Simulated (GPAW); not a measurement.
# Calculated records

```cif
data_sns
_symmetry_space_group_name_H-M 'P 1'
_symmetry_Int_Tables_number 1
_cell_length_a 3.6156
_cell_length_b 3.6156
_cell_length_c 11.4000
_cell_angle_alpha 90.000
_cell_angle_beta 90.000
_cell_angle_gamma 120.000
_cell_volume 129.06
loop_
_atom_site_label
_atom_site_type_symbol
_atom_site_fract_x
_atom_site_fract_y
_atom_site_fract_z
_atom_site_occupancy
Sn1 Sn 0.33333 0.66667 0.43529 1
S2 S 0.66667 0.33333 0.56473 1
_calc_subject 'Quasiparticle gap of SnS (honeycomb monolayer) in GPAW'
_calc_method 'DFT, LDA, plane waves, PAW (and 1 further level or step)'
_calc_program 'GPAW 26.7.0'
_calc_settings_of_one_run 'cutoff 550 eV, GPAW PAW setups 1.2.1 data release, 9×9×1 k-mesh'
_calc_cost '4 runs, 3.8 min in all on 4 MPI ranks of Arm Neoverse V1, shared host (the runs of this entry)'
_calc_notes 'Values taken over the cell’s volume include its vacuum. The start is a generated structure, not a measured one. Limits: no spin-orbit coupling. Bands and cutoff are finite, so the gap is not at the basis limit. The miss can reach some tenths of an eV and take either sign; the mesh is an error of its own.'
_calc_lda_gap '2.32 eV, indirect'
_calc_g0w0_gap_on_the_mesh '3.79 eV'
_calc_gw_settings '9×9×1 mesh, 97 bands, screening to 48 eV, full frequency, Hilbert transform'
_calc_known_limits 'not at the basis limit; no spin-orbit coupling'
```

[Paths, hosts, dates, memory and timing lines, banners, echoed tables and standing remarks are left out of the program output.]

[Logs are printed without paths, hosts, clocks, repeated set-up lines and the standing remarks that a program may print on its own settings, such as how far it seeks lower states.]

[Runs of the session that timed out or met a known fault of the program may be left out.]

[Hosts, paths, dates, database ids (printed as entryN), source tags and the programs' standing remarks are cut or masked in the printed files.]
